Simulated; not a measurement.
## Lattice dynamics of Ta2CF2 monolayer

The cell holds 5 atoms: 1 C, 2 Ta and 2 F. Cell: a = 3.206 Å, b = 3.206 Å, c = 33.200 Å, α = 90.0°, β = 90.0°, γ = 120.0°. Vacuum lies along c.

```xyz
5
Lattice="3.2058 0.0000 0.0000 -1.6029 2.7763 0.0000 0.0000 0.0000 33.2000" Properties=species:S:1:pos:R:3
C     0.0000    0.0000   10.0000
Ta    0.0000    1.8509   11.0886
Ta    1.6029    0.9254    8.9114
F     1.6029    0.9254   12.4892
F     0.0000    1.8509    7.5108
```

```yaml
method: DFT PBE, scalar-relativistic, plane waves, PAW; PAW set soft_1
program: unnamed code
settings_of_one_run: cutoff 420 eV, 12×12×1 k-mesh, 6×6×1 q-mesh, Methfessel-Paxton occupations, smearing width 0.2 eV, PAW set soft 1
cost: 5 runs, 37 min in all on 4 threads of Arm Neoverse V1, shared host (the runs of this entry)
notes: Values taken over the cell’s volume include its vacuum. The program’s warnings: eigensolver not converged, symmetry narrowed by fft grid and vibrations at or below zero. With no gap, or one that is small against the smearing, the frequencies hang on the k mesh and the smearing, most of all near Kohn anomalies. In a sheet or slab the interpolated bending branch near Γ is rough, since the rotational sum rule isn’t imposed. Spin-orbit coupling is left out, which can matter for the heavy elements here. A phonon run warned that its eigensolver left some bands unconverged in a pass. The starting cell was built on a prototype and not taken from a measurement. These are harmonic frequencies at zero temperature: anharmonic shifts, linewidths and thermal expansion are left out.
space_group_after_relaxation_within_0p01_a: P-3m1
area_per_atom: 1.78 Å²
electronic_character: no gap on this mesh
highest_optical_mode_at_the_zone_centre_no_lo_to_term: 762 cm⁻¹
lowest_optical_zone_centre_mode: 145 cm⁻¹
lowest_mode_on_the_q_mesh_acoustic_modes_at_gamma_apart: -63.1 cm⁻¹
highest_frequency_on_the_path_or_at_a_solved_wavevector: 763 cm⁻¹
imaginary_modes_on_the_6x6x1_q_mesh: yes
```

Modes are clearly imaginary (beyond 10i cm⁻¹) at 2 of the 7 irreducible wavevectors, most at q = (0, -0.5, 0) (63.1i cm⁻¹), so this structure is not a minimum of the energy. The optical modes at Γ span 145 to 762 cm⁻¹.

[Logs are printed without paths, hosts, clocks, repeated set-up lines and the standing remarks that a program may print on its own settings, such as how far it seeks lower states.]

[Hosts, paths, dates, database ids (printed as entryN), source tags and the programs' standing remarks are cut or masked in the printed files.]
